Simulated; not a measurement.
# What LaBi (model cell, started as CsCl type) distorts into

Which phase does LaBi (model cell, started as CsCl type) fall into along its unstable mode, and how much energy does it gain?

Program: an electronic-structure code. Level of theory: DFT PBEsol, scalar-relativistic, plane waves, PAW. Results are calculated unless marked as measured.

The structure was built from a prototype and need not be the compound's stable phase.

### Step 1. Starting point

The structure is cubic, space group Pm-3m (No. 221). Conventional cell: a = 3.981 Å, b = 3.981 Å, c = 3.981 Å, α = 90.00°, β = 90.00°, γ = 90.00°. Nearest to La lie 8 Bi at 3.45 Å. Nearest to Bi lie 8 La at 3.45 Å. Farther neighbours are not listed.

### Step 2. Phonons on a q mesh

The cell comes from relaxations at this level that are not shown. Stability and thermal properties need the whole zone. Linear response on a 4×4×4 q mesh gives force constants as far as a supercell of that size would.

input.yaml

```yaml
crystal:
  lattice:
    - [3.9810793579, 0.0, 0.0]
    - [0.0, 3.9810793579, 0.0]
    - [0.0, 0.0, 3.9810793579]
  atoms:
    - { symbol: La, position: [0.0, 0.0, 0.0] }
    - { symbol: Bi, position: [0.5, 0.5, 0.5] }
kpoints:
  mp_grid: { grid: [12, 12, 12] }
hamiltonian:
  xc: pbesol
scf:
  occupations: { method: methfessel_paxton, width: 0.15 }
output:
  eigenvalues: true
phonons:
  method: dfpt
  qmesh: [4, 4, 4]
  temperatures: { t_max: 1000, t_step: 50 }
  qpath:
    path:
      - [[0.0, 0.0, 0.0], [0.0, 0.5, 0.0], [0.5, 0.5, 0.0], [0.0, 0.0, 0.0], [0.5, 0.5, 0.5], [0.0, 0.5, 0.0]]
      - [[0.5, 0.5, 0.5], [0.5, 0.5, 0.0]]
    npoints: 10
```

The run is started by

```bash
$ dft run input.yaml --threads 4 --pin off --max-ram 7168MiB --backend cpu --events-out ev --progress --plain --runs-dir out
```

Numbers of over 12 decimals in the logs are rounded to 6 here.

What it wrote:

```text
Engine: dft, aarch64-unknown-linux-gnu
Pseudopotentials: kind: paw
Pseudopotential: La, paw, valence charge 11, recommended cutoff 420 eV (normal), La.paw
Pseudopotential: Bi, paw, valence charge 15, recommended cutoff 420 eV (normal), Bi.paw
Functional definition: PBEsol
  exchange = pbesol_x
  correlation = pbesol_c
Crystal: 2 atoms, lattice volume = 63.096 Å³
Basis set: ecut = 420 eV, 1237 PW (Γ), exchange–correlation on 54×54×54 points (8 copies of the dense FFT grid, shifted against one another)
Bands: 17, of which v1, the nominal top of the filled ones, is band 13 counted from 1 (12 counted from 0)
Symmetry: 48 space group operations
k-points: 84 of 1728
Non-local potential: La, projectors of the file, l = 0: 3, l = 1: 2, l = 2: 2, l = 3: 3
Non-local potential: Bi, projectors of the file, l = 0: 2, l = 1: 2, l = 2: 2, l = 3: 2
PAW form: soft (Blöchl's): semilocal exchange-correlation on the pseudo side does not see the compensation charge
PAW frozen core: La, regenerated for the run's functional, and the local potential with it (the file was generated under x = pbe(κ = 0.804, μ = 0.219515), c = pbe(β = 0.066725))
PAW frozen core: Bi, regenerated for the run's functional, and the local potential with it (the file was generated under x = pbe(κ = 0.804, μ = 0.219515), c = pbe(β = 0.066725))
PAW one-centre angular grid: La, 590 points (default); XC on 64 Gauss nodes
PAW one-centre angular grid: Bi, 590 points (default); XC on 64 Gauss nodes
Initial density: superposition of atomic densities (neutral atoms: chi_scale 0, normalization atom), corrected by the library's trained network
Initial wavefunctions: pseudopotential atomic-orbital guess
Functional: x = pbesol(κ = 0.804, μ = 0.123457), c = pbesol(β = 0.046)
SCF iter   1: F=—  HF=-18405.011256 eV  |F-HF|=—  |Δ(HF+E_count)|=         —  Δρ=7.38e-3  dr2=6.63e-2  ethr=1.77e-3  ⟨swp⟩=4.1  Hψ=5948  notcnv=0
preconditioner: auto → Kerker (q_TF=auto, 2.354 Å⁻¹)  [metal: Δε(μ)=0.012 eV  Ē_g=16.039 eV  σ=0.150 eV  W_gap=0.07  n_scr=18 (ndim 8)  ℏωp=22.9 eV  f_vac=0.000  D(μ)=1.92/eV (n_scr^D=18)]
SCF iter   2: F=—  HF=-18405.001683 eV  |F-HF|=—  |Δ(HF+E_count)|=   9.57e-3  S|Δr|=    0.00e0  Δρ=4.24e-3  dr2=2.02e-2  ethr=2.55e-4  ⟨swp⟩=1.0  Hψ=2101  notcnv=0
SCF iter   3: F=—  HF=-18404.998028 eV  |F-HF|=—  |Δ(HF+E_count)|=   3.66e-3  S|Δr|=    0.00e0  Δρ=7.63e-4  dr2=3.97e-4  ethr=7.78e-5  ⟨swp⟩=2.0  Hψ=2133  notcnv=0
SCF iter   4: F=—  HF=-18404.998014 eV  |F-HF|=—  |Δ(HF+E_count)|=   1.37e-5  S|Δr|=    0.00e0  Δρ=2.32e-4  dr2=3.15e-5  ethr=1.53e-6  ⟨swp⟩=2.0  Hψ=2458  notcnv=0
SCF iter   5: F=—  HF=-18404.998020 eV  |F-HF|=—  |Δ(HF+E_count)|=   6.48e-6  S|Δr|=    0.00e0  Δρ=4.31e-5  dr2=1.13e-6  ethr=1.21e-7  ⟨swp⟩=2.0  Hψ=1617  notcnv=0
SCF iter   6: F=—  HF=-18404.998026 eV  |F-HF|=—  |Δ(HF+E_count)|=   5.79e-6  S|Δr|=    0.00e0  Δρ=7.14e-6  dr2=2.38e-8  ethr=4.35e-9  ⟨swp⟩=2.4  Hψ=2483  notcnv=0
SCF iter   7: F=—  HF=-18404.998026 eV  |F-HF|=—  |Δ(HF+E_count)|=   5.34e-9  S|Δr|=    0.00e0  Δρ=1.57e-6  dr2=1.04e-9  ethr=9.15e-11  ⟨swp⟩=2.1  Hψ=2378  notcnv=0
SCF iter   8: F=—  HF=-18404.998026 eV  |F-HF|=—  |Δ(HF+E_count)|=  2.91e-11  S|Δr|=    0.00e0  Δρ=3.76e-7  dr2=5.12e-11  ethr=4.01e-12  ⟨swp⟩=2.1  Hψ=2456  notcnv=0
SCF iter   9: F=-18404.998026 eV  HF=-18404.998026 eV  |F-HF|=3.64e-12  |Δ(HF+E_count)|=  2.55e-11  S|Δr|=    0.00e0  Δρ=6.75e-8  dr2=2.34e-12  ethr=1.00e-12  ⟨swp⟩=6.5  Hψ=7609  notcnv=0
SCF 1 converged in 9 iterations: F = -18404.998026 eV  dr2 = 2.34e-12
  greatest PAW one-centre occupation: 0.987 electrons in one spin orbital (limit 2), on the Bi atom at site 1 (counted from 0), in its partial waves of l = 2
Initial density: read from a saved state, or passed on in memory by an earlier SCF of this step, an earlier step, the calling program or the single point that the run made first
iter 1 solved again at ethr=1.68e-7 eV; its pass at ethr=3.10e-3 eV (dr2=4.36e-5 eV) is discarded
SCF iter   1: F=—  HF=-18404.998022 eV  |F-HF|=—  |Δ(HF+E_count)|=         —  Δρ=1.12e-6  dr2=7.35e-10  ethr=1.68e-7  ⟨swp⟩=3.7  Hψ=10999  notcnv=0
eigensolver tolerance schedule: the retry pair's looser diagonalisation over-reported the residual by 59331.27 of it (diagonalisation noise at an unbounded share of the residual, at the tolerance the schedule requests for it); recorded, not acted on — ethr = c·dr2/N_el stays at c = 1.0e-1
preconditioner: auto → Kerker (q_TF=auto, 2.354 Å⁻¹)  [metal: Δε(μ)=0.039 eV  Ē_g=15.925 eV  σ=0.150 eV  W_gap=0.22  n_scr=18 (ndim 8)  ℏωp=22.9 eV  f_vac=0.000  D(μ)=2.07/eV (n_scr^D=18)]
SCF iter   2: F=—  HF=-18404.998026 eV  |F-HF|=—  |Δ(HF+E_count)|=   3.72e-6  S|Δr|=    0.00e0  Δρ=5.55e-7  dr2=1.61e-10  ethr=2.83e-12  ⟨swp⟩=4.0  Hψ=4649  notcnv=0
SCF iter   3: F=—  HF=-18404.998026 eV  |F-HF|=—  |Δ(HF+E_count)|=  2.55e-11  S|Δr|=    0.00e0  Δρ=3.64e-7  dr2=7.17e-11  ethr=1.00e-12  ⟨swp⟩=1.0  Hψ=1428  notcnv=0
SCF iter   4: F=—  HF=-18404.998026 eV  |F-HF|=—  |Δ(HF+E_count)|=  2.18e-11  S|Δr|=    0.00e0  Δρ=1.79e-7  dr2=1.96e-11  ethr=1.00e-12  ⟨swp⟩=1.0  Hψ=1428  notcnv=0
SCF iter   5: F=-18404.998026 eV  HF=-18404.998026 eV  |F-HF|=3.64e-12  |Δ(HF+E_count)|=    0.00e0  S|Δr|=    0.00e0  Δρ=1.00e-7  dr2=5.90e-12  ethr=1.00e-12  ⟨swp⟩=2.3  Hψ=2914  notcnv=0
SCF 2 converged in 5 iterations: F = -18404.998026 eV  dr2 = 5.90e-12
phonons: the bands overlap, so this run is a metal and interpolates without the dipole-dipole term. If the crystal is really an insulator or semiconductor, its LO-TO splitting is missing
NSCF: frozen V_eff on 84 k-points
WARN: eigensolver did not converge in 14 slots of this pass, the one above among them; of largest residual over every band (k=78): 1 band(s) unlocked (lowest unlocked band 16, counted from 0; max residual 1.19e-2 eV among the unlocked bands, 1.19e-2 eV over every band); of lowest unlocked band (k=8): band 16
NSCF: frozen V_eff on 196 k-points
DFPT response loops at q = (0, 0, 0) (fractional): preconditioner auto → Kerker (q_TF=auto, 2.354 Å⁻¹) (partly filled bands, converged f_vac=0.000); β = 1.00, the filter's whole step (`scf.mixing.beta` (0.50) is not read by the response loops under this deck's `scf.mixing.preconditioner`; to damp them name `kerker` or `kerker_dos`, under which they read `scf.mixing.beta`, and type it under 1.00, their step now; both keys bind the ground state too); Broyden in place of MSR1
NSCF: frozen V_eff on 1176 k-points
DFPT response loops at q = (0, 0, 0.25) (fractional): mixed as the last ones told, above
NSCF: frozen V_eff on 686 k-points
DFPT response loops at q = (0, 0, -0.5) (fractional): mixed as the last ones told, above
NSCF: frozen V_eff on 2016 k-points
DFPT response loops at q = (0, 0.25, 0.25) (fractional): mixed as the last ones told, above
NSCF: frozen V_eff on 1176 k-points
DFPT response loops at q = (0, 0.25, -0.5) (fractional): mixed as the last ones told, above
NSCF: frozen V_eff on 686 k-points
DFPT response loops at q = (0, -0.5, -0.5) (fractional): mixed as the last ones told, above
NSCF: frozen V_eff on 1872 k-points
DFPT response loops at q = (0.25, 0.25, 0.25) (fractional): mixed as the last ones told, above
NSCF: frozen V_eff on 2016 k-points
DFPT response loops at q = (0.25, 0.25, -0.5) (fractional): mixed as the last ones told, above
NSCF: frozen V_eff on 1176 k-points
DFPT response loops at q = (0.25, -0.5, -0.5) (fractional): mixed as the last ones told, above
NSCF: frozen V_eff on 392 k-points
DFPT response loops at q = (-0.5, -0.5, -0.5) (fractional): mixed as the last ones told, above
SCF converged after 9 iterations
Stability not checked: this state was not tested for a lower state beside it, because cold or Methfessel-Paxton smearing, or corrected tetrahedra, fill the levels in a way that the test cannot read (fill_not_monotonic; see scf.lower_state_search)
Free energy (F): -18404.998026 eV
Harris-Foulkes:  -18404.998026 eV  (|F-HF|=3.64e-12)
Internal energy: -18404.998155 eV  (E = F + TS)
E sigma→0 (E₀):  -18404.998058 eV
Entropy (-TS):   0.000128 eV (0.064 meV/atom)
Fermi energy:    12.199383 eV
--- Per-component energies (eV) ---
  E_band       = -98.264932
  E_kinetic    = 497.069757
  E_local      = -1748.013287  (includes V_loc(G=0)·N_el)
  E_nonlocal   = 657.957438
  E_hartree    = 570.008206
  E_xc         = -288.498804
  E_vxc        = -291.499336  (∫ρ·V_xc dr)
  E_paw        = -15839.754759  (= ΣΔE_a)
  E_vpaw       = -353.795436  (= ΣTr[D̂ρ^β])
  E_aug_tail   = -0.000461  (compensation charges beyond the density's cutoff)
  E_ewald      = -2254.025507
  E_core_change = 0.259262  (= ΣΔE_core)
  E_smearing   = 0.000128  (= −TS)
  E_closure    = -0.000000  (closes the sum)
  Σ components = -18404.998026   (vs F -18404.998026, Δ=0.00e0)
--- Band table (eV; the first three rows and the last of 84) ---
  k-point 0: bands = [... 9 lower, 1.0295, 11.5210, 11.5210, 12.5519, 12.5519, 12.5519, 13.9092, 13.9092]
  k-point 1: bands = [... 9 lower, 1.1017, 11.2816, 11.5506, 12.4750, 12.4783, 12.4783, 13.8957, 13.9099]
  k-point 2: bands = [... 9 lower, 1.3016, 10.4998, 11.6356, 12.2752, 12.2752, 12.7088, 13.8552, 13.9139]
  k-point 83: bands = [... 9 lower, 2.8166, 8.5926, 8.5926, 8.5926, 13.9207, 13.9207, 13.9207, 14.1582]
--- Phonons (Γ-DFPT): 2 representative perturbations + reference (Σ response iterations 6) ---
  ASR residual: 4.728e-5 → 0.000e0 eV/Å²; symmetrization residual: 1.958e-5 eV/Å²
  ASR residual per site (eV/Å²): 2.05e-5 4.73e-5
  Γ frequencies (cm⁻¹): 0.00 0.00 0.00 79.62 79.62 79.62
--- Phonons (arbitrary-q DFPT): 10 irreducible q on the 4×4×4 mesh ---
  q = [0.0000, 0.0000, 0.0000] (star 1, of the zone-centre solve; hermiticity 2.01e-5, symmetrization 6.82e-12): -0.00 0.00 0.00 79.62 79.62 79.62
  q = [0.0000, 0.0000, 0.2500] (star 6, 4 solved perturbations in 1848 linear systems a pass and spin channel, the states on 588 of 1728 k-point pairs; hermiticity 1.02e-5, symmetrization 8.81e-13): -29.69 -29.69 55.97 68.90 68.90 88.62
  q = [0.0000, 0.0000, -0.5000] (star 3, 4 solved perturbations in 1078 linear systems a pass and spin channel, the states on 343 of 1728 k-point pairs; hermiticity 1.01e-13, symmetrization 4.82e-13): -53.79 -53.79 58.91 58.91 83.26 86.10
  q = [0.0000, 0.2500, 0.2500] (star 12, 4 solved perturbations in 3108 linear systems a pass and spin channel, the states on 1008 of 1728 k-point pairs; hermiticity 6.74e-6, symmetrization 5.51e-13): -40.98 35.57 59.91 68.53 75.17 102.25
  q = [0.0000, 0.2500, -0.5000] (star 12, 6 solved perturbations on 588 of 1728 k-point pairs; hermiticity 3.23e-6, symmetrization 2.70e-14): -42.94 48.17 53.84 56.24 94.86 106.41
  q = [0.0000, -0.5000, -0.5000] (star 3, 4 solved perturbations in 1078 linear systems a pass and spin channel, the states on 343 of 1728 k-point pairs; hermiticity 5.58e-6, symmetrization 8.93e-13): -53.23 35.44 50.38 50.38 117.94 117.94
  q = [0.2500, 0.2500, 0.2500] (star 8, 2 solved perturbations on 936 of 1728 k-point pairs; hermiticity 2.18e-6, symmetrization 4.54e-13): 42.94 42.94 57.22 79.92 90.67 90.67
  q = [0.2500, 0.2500, -0.5000] (star 12, 4 solved perturbations in 3108 linear systems a pass and spin channel, the states on 1008 of 1728 k-point pairs; hermiticity 2.02e-6, symmetrization 8.22e-13): 44.88 48.66 55.20 70.70 96.35 108.33
  q = [0.2500, -0.5000, -0.5000] (star 6, 4 solved perturbations in 1848 linear systems a pass and spin channel, the states on 588 of 1728 k-point pairs; hermiticity 4.51e-6, symmetrization 2.95e-13): 55.89 55.89 58.91 60.81 105.28 105.28
  q = [-0.5000, -0.5000, -0.5000] (star 1, 2 solved perturbations on 196 of 1728 k-point pairs; hermiticity 3.54e-13, symmetrization 1.33e-12): 75.30 75.30 75.30 84.99 84.99 84.99
  sum rule: each row above includes the acoustic sum rule's correction from the zone centre's row sums; it moved no ω² by more than (0.25 cm⁻¹)²
  mesh force constants: q→R imaginary residual 3.34e-18; ASR residual 4.728e-5 → 0.000e0 eV/Å²; symmetrization residual 3.109e-15 eV/Å²
  interpolated dispersion: 62 rows × 6 modes
  density of states and harmonic sums: on the 16×16×16 q-mesh, interpolated from the force constants of a 4×4×4 supercell (no non-analytic term)
  largest difference from the sums on the solved wave vectors: F 7.57e-3 eV, S 1.54e-5 and C_V 7.82e-6 eV/K
  zero-point energy: 0.022547 eV/cell   skipped modes (ω ≤ 0): 142, of them read as no rigid motion or as one in doubt: 139 (8.401e-1 modes/cell left out, lowest -53.79 cm⁻¹)   left out of the sums: 1.40e-1 of the cell's modes: C_V's classical limit lies that fraction below 3 k_B per atom; for a crystal, a wire or a layer, F and S can be off by more, and a phonons.interpolated_qmesh denser along its periods is the remedy for the sampling
```

Run time: 8.3 min. Hardware: 4 threads of Arm Neoverse V2, shared host; peak memory 3.1 GiB.

In the SCF lines HF is the Harris–Foulkes energy and dr2 the Hartree energy of the density residual, in eV; the loop may stop once dr2 is under the threshold and the program's other checks hold. Hψ counts applications of the Hamiltonian.

This step gave:

| Quantity | Value |
| --- | --- |
| volume per atom | 31.55 Å³ |
| gap on the k-mesh | 0 eV |
| sum-rule residual before enforcement | 4.73e-5 eV/Å² |
| lowest frequency on the path | -53.79 cm⁻¹ |
| point group | m-3m |
| highest frequency on the path or at a solved wavevector | 117.9 cm⁻¹ |
| highest optical mode at the zone centre (no LO-TO term) | 79.62 cm⁻¹ |
| lowest optical zone-centre mode | 79.62 cm⁻¹ |
| lowest mode on the q mesh (acoustic modes at Γ apart) | -53.79 cm⁻¹ |

Frequencies (cm⁻¹) solved at each irreducible wavevector; negative means imaginary. Frequencies by wavevector, by row:

```tsv
q in reciprocal lattice units	star	mode 1	mode 2	mode 3	mode 4	mode 5	mode 6
0 0 0	1	0	0	0	79.6	79.6	79.6
0 0 0.25	6	-29.7	-29.7	56	68.9	68.9	88.6
0 0 -0.5	3	-53.8	-53.8	58.9	58.9	83.3	86.1
0 0.25 0.25	12	-41	35.6	59.9	68.5	75.2	102.2
0 0.25 -0.5	12	-42.9	48.2	53.8	56.2	94.9	106.4
0 -0.5 -0.5	3	-53.2	35.4	50.4	50.4	117.9	117.9
0.25 0.25 0.25	8	42.9	42.9	57.2	79.9	90.7	90.7
0.25 0.25 -0.5	12	44.9	48.7	55.2	70.7	96.3	108.3
0.25 -0.5 -0.5	6	55.9	55.9	58.9	60.8	105.3	105.3
-0.5 -0.5 -0.5	1	75.3	75.3	75.3	85	85	85
```

Interpolated from a 4×4×4 q mesh. The phonon branches at the labelled points (cm⁻¹):

```tsv
point	branch 1	branch 2	branch 3	branch 4	branch 5	branch 6
Γ	0	0	0	80	80	80
halfway	-30	-30	56	69	69	89
X	-54	-54	59	59	83	86
halfway	-43	48	54	56	95	106
M	-53	35	50	50	118	118
halfway	-41	36	60	68	75	102
Γ	0	0	0	80	80	80
halfway	43	43	57	80	91	91
R	75	75	75	85	85	85
halfway	45	49	55	71	96	108
X	-54	-54	59	59	83	86
jump to R	75	75	75	85	85	85
halfway	56	56	59	61	105	105
M	-53	35	50	50	118	118
```

The phonon branches as a text plot (rows in cm⁻¹):

```
    114 |           *******                                   ***
    107 |            *   * **                      ***       *
    100 |          **        *             **     **  *     *
     93 |    **   **      *   **        **** *   *  ****   *
     86 |  **  ****        **   *   ****    *****      ****
     79 |***   *             *  ****    *     ** **        *
     71 |   * *              ***    ****     *  ******    ***
     64 |    **           ***              ***   * *  **   ***
     57 |   *  *******   **  *          *** *     * *  ***  **
     50 |           ******    *        * ***       ****       ***
     43 |            **   ***           *           *          *
     36 |  *       *   **    * *     **              *          *
     28 | *                   * *   *  *
     21 |                      *     **
     14 |*                      ** **                 *       *
      7 |                        * *
      0 |                         *
     -7 |**                      *                    *
    -14 |  *      *             *
    -22 |
    -29 |   *                  *
    -36 |    *                *                        *       *
    -43 |     *    **     ****
    -50 |      ****  *****                              **      *
         Γ      X      M          Γ            R        X|R     M
```

Symmetry leaves 10 wavevectors to solve. The lowest mode among them, the acoustic zeros apart, lies at q = (0, 0, -0.5) and is imaginary, 53.8i cm⁻¹, so the energy falls along it.

### Step 3. The mode frozen in, largest atomic shift 0 Å

The mode followed lies at q = (0, 0, -0.5) with frequency 53.8i cm⁻¹ and is 2-fold degenerate, the softest among the wavevectors solved. At small amplitude the distorted cell has space group no. 51 by a symmetry search on the positions. The undistorted cell that holds it gives the zero of energy on the same k mesh.

System of this step: LaBi (model cell, started as CsCl type). Symmetry: Pm-3m, No. 221, cubic system. The conventional cell has a = 3.981 Å, b = 3.981 Å, c = 3.981 Å, α = 90.00°, β = 90.00°, γ = 90.00°. La has 8 Bi at 3.45 Å nearest. Nearest to Bi lie 8 La at 3.45 Å. Farther neighbours are not listed.

input.yaml

```yaml
crystal:
  lattice:
    - [3.9810793579, 0.0, 0.0]
    - [0.0, 3.9810793579, 0.0]
    - [0.0, 0.0, 7.9621587158]
  atoms:
    - { symbol: La, position: [0.0, 0.0, 0.0] }
    - { symbol: La, position: [0.0, 0.0, 0.5] }
    - { symbol: Bi, position: [0.5, 0.5, 0.25] }
    - { symbol: Bi, position: [0.5, 0.5, 0.75] }
kpoints:
  mp_grid: { grid: [10, 10, 6] }
hamiltonian:
  xc: pbesol
scf:
  occupations: { method: methfessel_paxton, width: 0.15 }
output:
  forces: true
  stress: true
  eigenvalues: true
```

What it wrote:

```text
[...]
Crystal: 4 atoms, lattice volume = 126.192 Å³
Basis set: ecut = 420 eV, 2475 PW (Γ), exchange–correlation on 54×54×108 points (8 copies of the dense FFT grid, shifted against one another)
Bands: 32, of which v1, the nominal top of the filled ones, is band 26 counted from 1 (25 counted from 0)
Symmetry: 32 space group operations
[...]
k-points: 84 of 600
[...]
k-point 0: bands = [... 22 lower, 11.5064, 11.5198, 11.5203, 12.0821, 12.5546, 12.5558, 12.5558, 13.5995, ... 2 higher]
  k-point 1: bands = [... 22 lower, 11.5494, 11.5698, 11.5698, 12.0319, 12.4771, 12.4820, 12.4820, 13.6329, ... 2 higher]
  k-point 2: bands = [... 22 lower, 11.6344, 11.7486, 11.7486, 11.9083, 12.2785, 12.2785, 12.7104, 13.6024, ... 2 higher]
  k-point 83: bands = [... 22 lower, 9.2350, 9.2350, 10.2204, 10.2204, 13.2509, 13.2509, 13.8899, 13.8899, ... 2 higher]
[key lines of the parts left out:]
SCF converged after 6 iterations
Free energy (F): -36809.989687 eV
Fermi energy:    12.197171 eV
P = ⅓ Tr σ = 0.0440 GPa (0.440 kbar)
```

Run time: 4.8 s. Hardware: 4 threads; peak memory 0.59 GiB.

This step gave:

| Quantity | Value |
| --- | --- |
| pressure | 0.04396 GPa |
| energy from the undistorted cell | 0 meV/atom |

The run ends at a pressure of 0.04 GPa.

[end of part 1 of 3]

[Logs are printed without paths, hosts, clocks, repeated set-up lines and the standing remarks that a program may print on its own settings, such as how far it seeks lower states.]

[Hosts, paths, dates, database ids (printed as entryN), source tags and the programs' standing remarks are cut or masked in the printed files.]
